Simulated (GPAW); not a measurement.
## Hf2CS2 MXene monolayer: dipole along the normal against field, fitted and tested on a withheld row

System: Hf2CS2 MXene monolayer, 2 S, 2 Hf and 1 C in the cell. Cell as run: a = 3.442, b = 3.442, c = 21.760 Å, angles 90.0, 90.0, 120.0°, 5 atoms. From the study “Screening of a field by Hf2CS2 MXene monolayer”.

Method: GPAW, PAW setups; layer in a repeated cell with vacuum, relaxation of atoms and in-plane cell; induced dipole against applied field (GPAW 26.7.0). Settings shared by all rows: cutoff 500 eV. The layer's cell and atoms come from the relaxation; spin-orbit coupling and temperature are left out.

Computed values, one withheld:

| field (V/Å) | dipole along the normal (e·Å) |
| --- | --- |
| -0.2 | ? |
| -0.1 | -0.0428 |
| -0.05 | -0.0214 |
| 0 | -0.0005 |
| 0.05 | 0.0214 |
| 0.1 | 0.0428 |
| 0.2 | 0.0856 |
| 0.3 | 0.1284 |

**Question.** Choose a law, fit it, and give the withheld dipole along the normal (field = -0.2 V/Å).

**Law.** In a weak field the induced dipole is proportional to the field, so the points should lie on a straight line whose intercept is the permanent dipole. In symbols, p = c0 + c1 F, with dipole along the normal in e·Å.

**Fit.** Least squares on 7 rows: the means are 0.0714286 for F and 0.0305 for the value; the sums about the means are Sxx = 0.119286 and Sxy = 0.05109. So c1 = Sxy/Sxx = 0.428299 and c0 = 0.0305 − c1 × 0.0714286 = -9.2814e-5.

| field (V/Å) | computed | fit | computed − fit |
| --- | --- | --- | --- |
| -0.1 | -0.0428 | -0.04292 | 0.00012 |
| -0.05 | -0.0214 | -0.02151 | 0.00011 |
| 0 | -0.0005 | -0.00009 | -0.00041 |
| 0.05 | 0.0214 | 0.02132 | 0.00008 |
| 0.1 | 0.0428 | 0.04274 | 0.00006 |
| 0.2 | 0.0856 | 0.08557 | 0.00003 |
| 0.3 | 0.1284 | 0.12840 | 0.00000 |

The slope, 0.428 e Å²/V, is the response of the cell; times 14.40 eV Å it is a polarisability volume α of 6.17 Å³. Over the cell's area of 10.26 Å², 4πα/A = 7.56 Å, which in a slab model is d (1 − 1/ε).

**Prediction.** At field = -0.2 V/Å the law predicts -0.08575 e·Å. The computed value is -0.0856 e·Å, 0.00015 above the prediction (0.2 % of it). The row lies beyond the fitted rows, so this is an extrapolation. The miss is about equal to the rms residual of the fit, 0.00017.

Wall times in the study that this comes from, which may hold more runs than are used here (GPAW, whole script, PBE, Hf2CS2, 5 atoms, k-mesh 12×12, cutoff 500 eV): 8 runs, 1.7 to 6.8 min each, on 1 thread of Arm Neoverse V1, shared host.

[Hosts, paths, dates, database ids (printed as entryN), source tags and the programs' standing remarks are cut or masked in the printed files.]
